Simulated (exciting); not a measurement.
## Na3BrO: the Na K edge from the Bethe–Salpeter equation

Wanted: the near-edge spectrum and the bound core excitons at the Na K edge of Na3BrO.

Main program and level: exciting sodium; X-ray absorption, core-level Bethe-Salpeter equation, exchange and statically screened direct term, Tamm-Dancoff, all-electron LAPW+lo LDA.

## Step 1: The starting structure

It takes space group Pm-3m (No. 221, cubic). The conventional cell has a = 4.533 Å, b = 4.533 Å, c = 4.533 Å, α = 90.00°, β = 90.00°, γ = 90.00°. Nearest to Br lie 12 Na at 3.21 Å. Nearest to Na lie 2 O at 2.27 Å and 8 Na at 3.21 Å and 4 Br at 3.21 Å. O has 6 Na at 2.27 Å nearest. Farther neighbours and most contacts between anions are not listed.

Structure file:

```
Br Na O
1.0
     4.53313    0.00000    0.00000
     0.00000    4.53313    0.00000
     0.00000    0.00000    4.53313
Br Na O
1 3 1
Direct
  0.00000 0.00000 0.00000
  0.50000 0.50000 0.00000
  0.50000 0.00000 0.50000
  0.00000 0.50000 0.50000
  0.50000 0.50000 0.50000
```

Differences between curves are given as r.m.s. difference over r.m.s. height.

## Step 2: Ground state

The species files are the program's own, with muffin-tin radii set in the input.

Contents of input.xml:

```
<input>
  <title>Na3BrO</title>
  <structure speciespath="." autormt="false" epslat="1.0e-5">
    <crystal>
      <basevect>8.5663741858 0.0000000000 0.0000000000</basevect>
      <basevect>0.0000000000 8.5663741858 0.0000000000</basevect>
      <basevect>0.0000000000 0.0000000000 8.5663741858</basevect>
    </crystal>
    <species speciesfile="Br.xml" rmt="2.300">
      <atom coord="0.0000000000 0.0000000000 0.0000000000"/>
    </species>
    <species speciesfile="Na.xml" rmt="2.240">
      <atom coord="0.5000000000 0.5000000000 0.0000000000"/>
      <atom coord="0.5000000000 0.0000000000 0.5000000000"/>
      <atom coord="0.0000000000 0.5000000000 0.5000000000"/>
    </species>
    <species speciesfile="O.xml" rmt="1.915">
      <atom coord="0.5000000000 0.5000000000 0.5000000000"/>
    </species>
  </structure>
  <groundstate do="fromscratch" xctype="LDA_PW" ngridk="3 3 3" rgkmax="7" gmaxvr="14" nempty="8" swidth="0.001" maxscl="100" epsengy="1e-5"/>
</input>
```

Command:

```console
OMP_NUM_THREADS=1 mpirun -n 4 exciting
```

Log:

```text
EXCITING SODIUM started
********************************************************************************
* Ground-state run starting from atomic densities                              *
********************************************************************************
+ Starting initialization                                                      +
 Lattice vectors (cartesian) :
      8.5663741858      0.0000000000      0.0000000000
      0.0000000000      8.5663741858      0.0000000000
      0.0000000000      0.0000000000      8.5663741858
 Reciprocal lattice vectors (cartesian) :
      0.7334707977      0.0000000000      0.0000000000
      0.0000000000      0.7334707977      0.0000000000
      0.0000000000      0.0000000000      0.7334707977
 Unit cell volume                           :     628.6242382656
 Brillouin zone volume                      :       0.3945921877
 Species :    1 (Br)
     parameters loaded from                 :    Br.xml
     name                                   :    bromine
     nuclear charge                         :     -35.00000000
     electronic charge                      :      35.00000000
     atomic mass                            :  145656.08150000
     muffin-tin radius                      :       2.30000000
     # of radial points in muffin-tin       :     350
     atomic positions (lattice) :
       1 :   0.00000000  0.00000000  0.00000000
 Species :    2 (Na)
     parameters loaded from                 :    Na.xml
     name                                   :    sodium
     nuclear charge                         :     -11.00000000
     electronic charge                      :      11.00000000
     atomic mass                            :   41907.78700000
     muffin-tin radius                      :       2.24000000
     # of radial points in muffin-tin       :     300
     atomic positions (lattice) :
       1 :   0.50000000  0.50000000  0.00000000
       2 :   0.50000000  0.00000000  0.50000000
       3 :   0.00000000  0.50000000  0.50000000
 Species :    3 (O)
     parameters loaded from                 :    O.xml
     name                                   :    oxygen
     nuclear charge                         :      -8.00000000
     electronic charge                      :       8.00000000
     atomic mass                            :   29165.12203000
     muffin-tin radius                      :       1.91500000
     # of radial points in muffin-tin       :     250
     atomic positions (lattice) :
       1 :   0.50000000  0.50000000  0.50000000
 Total number of atoms per unit cell        :       5
 Spin treatment                             :    spin-unpolarised
 Number of Bravais lattice symmetries       :      48
 Number of crystal symmetries               :      48
 k-point grid                               :       3    3    3
 Total number of k-points                   :       4
 k-point set is reduced with crystal symmetries
 R^MT_min * |G+k|_max (rgkmax)              :       7.00000000
 Species with R^MT_min                      :       3 (O)
 Maximum |G+k| for APW functions            :       3.65535248
 Maximum |G| for potential and density      :      14.00000000
 G-vector grid sizes                        :      40    40    40
 Total number of G-vectors                  :   29039
 Maximum angular momentum used for
     APW functions                          :       8
     computing H and O matrix elements      :       8
     potential and density                  :       8
     inner part of muffin-tin               :       2
 Total nuclear charge                       :     -76.00000000
 Total electronic charge                    :      76.00000000
 Total core charge                          :      26.00000000
 Total valence charge                       :      50.00000000
 Number of empty states                     :       8
 Total number of valence states             :      34
 Maximum Hamiltonian size                   :     568
 Maximum number of plane-waves              :     525
 Total number of local-orbitals             :      43
 Exchange-correlation type                  :       3
     Perdew-Wang, Phys. Rev. B 45, 13244 (1992)
 Smearing scheme                            :    Gaussian
 Smearing width                             :       0.00100000
 Using multisecant Broyden potential mixing
+ Ending initialization                                                        +
********************************************************************************
* Groundstate module started                                                   *
********************************************************************************
 Output level for this task is set to normal
+ Self-consistent loop started                                                 +
 Density and potential initialised from atomic data
+ SCF iteration number :    1                                                  +
 Total energy                               :     -3166.16505460
 _______________________________________________________________
 Fermi energy                               :         0.02346963
 Kinetic energy                             :      3226.99277869
 Coulomb energy                             :     -6254.68618735
 Exchange energy                            :      -132.23435605
 Correlation energy                         :        -6.23728989
 DOS at Fermi energy (states/Ha/cell)       :         0.00000000
 Electron charges :
     core                                   :        26.00000000
     core leakage                           :         0.00004828
     valence                                :        50.00000000
     interstitial                           :         3.99502870
     charge in muffin-tin spheres :
                  atom     1    Br          :        33.12829479
                  atom     2    Na          :        10.05339308
                  atom     3    Na          :        10.05339308
                  atom     4    Na          :        10.05339308
                  atom     5     O          :         8.71649728
     total charge in muffin-tins            :        72.00497130
     total charge                           :        76.00000000
 Estimated fundamental gap                  :         0.12958873
        valence-band maximum at    3      0.3333  0.3333  0.0000
     conduction-band minimum at    1      0.0000  0.0000  0.0000
[... further iterations ...]
| Convergence targets achieved. Performing final SCF iteration                 +
 Total energy                               :     -3163.50851537
 _______________________________________________________________
 Fermi energy                               :         0.06213460
 Kinetic energy                             :      3227.67111909
 Coulomb energy                             :     -6253.17645128
 Exchange energy                            :      -131.78745790
 Correlation energy                         :        -6.21572528
 DOS at Fermi energy (states/Ha/cell)       :         0.00000000
 Electron charges :
     core                                   :        26.00000000
     core leakage                           :         0.00004816
     valence                                :        50.00000000
     interstitial                           :         4.53795857
     charge in muffin-tin spheres :
                  atom     1    Br          :        33.22676627
                  atom     2    Na          :        10.12333907
                  atom     3    Na          :        10.12333907
                  atom     4    Na          :        10.12333907
                  atom     5     O          :         7.86525796
     total charge in muffin-tins            :        71.46204143
     total charge                           :        76.00000000
 Estimated fundamental gap                  :         0.06903642
        valence-band maximum at    1      0.0000  0.0000  0.0000
     conduction-band minimum at    1      0.0000  0.0000  0.0000
+ Self-consistent loop stopped                                                 +
 STATE.OUT is written
********************************************************************************
* Groundstate module stopped                                                   *
********************************************************************************
 Total time spent (seconds)                 :        39.34
- CAUTION! Warnings have been written in file WARNING.OUT !                    -
| EXCITING SODIUM stopped                                                      =
```

Elapsed: 40 s, on 4 MPI ranks of Intel Xeon at 2.70GHz, shared host.

The warnings file holds hints only, no warning.

The mesh shows a gap of 1.88 eV. Core levels (Dirac, from the valence top):

| atom | level | energy (eV) |
| --- | --- | --- |
| Br | 2s1/2 | -1723.3 |
| Br | 2p1/2 | -1552.8 |
| Br | 2p3/2 | -1505.3 |
| Br | 3s1/2 | -230.7 |
| Br | 3p1/2 | -171.4 |
| Br | 3p3/2 | -164.6 |
| Na | 1s1/2 | -1021.1 |
| O | 1s1/2 | -498.9 |

## Step 3: A richer basis for the empty states

Each species file gets more local orbitals, built from u and its energy derivative at 0.15 Ha and u at 0.9 Ha.

input.xml is that of step 2.

Contents of SPECIES.xml, added lines:

```
<lo l="L">  <!-- L = 0, 1, 2 -->
  <wf matchingOrder="0" trialEnergy="0.1500" searchE="false"/>
  <wf matchingOrder="1" trialEnergy="0.1500" searchE="false"/>
  <wf matchingOrder="0" trialEnergy="0.9000" searchE="false"/>
</lo>
```

Command:

```console
OMP_NUM_THREADS=1 mpirun -n 4 exciting
```

Log:

```text
EXCITING SODIUM started
********************************************************************************
* Ground-state run starting from atomic densities                              *
********************************************************************************
+ Starting initialization                                                      +
[... lattice and species ...]
 Spin treatment                             :    spin-unpolarised
 Number of Bravais lattice symmetries       :      48
[...]
+ Self-consistent loop stopped                                                 +
 STATE.OUT is written
********************************************************************************
* Groundstate module stopped                                                   *
********************************************************************************
 Total time spent (seconds)                 :        39.35
- CAUTION! Warnings have been written in file WARNING.OUT !                    -
| EXCITING SODIUM stopped                                                      =
[key lines of the parts left out:]
Total energy                               :     -3163.51012262
Fermi energy                               :         0.06238705
```

It took 40 s on 4 MPI ranks.

Against the first ground state the total energy moves by -9 meV an atom and the gap by 0.00 eV.

(Continued in part 2 of 3.)

[Banner, clock and machine lines of the logs are left out without a mark of their own.]

[Logs are printed without paths, hosts, clocks, repeated set-up lines and the standing remarks that a program may print on its own settings, such as how far it seeks lower states.]

[Hosts, paths, dates, database ids (printed as entryN), source tags and the programs' standing remarks are cut or masked in the printed files.]
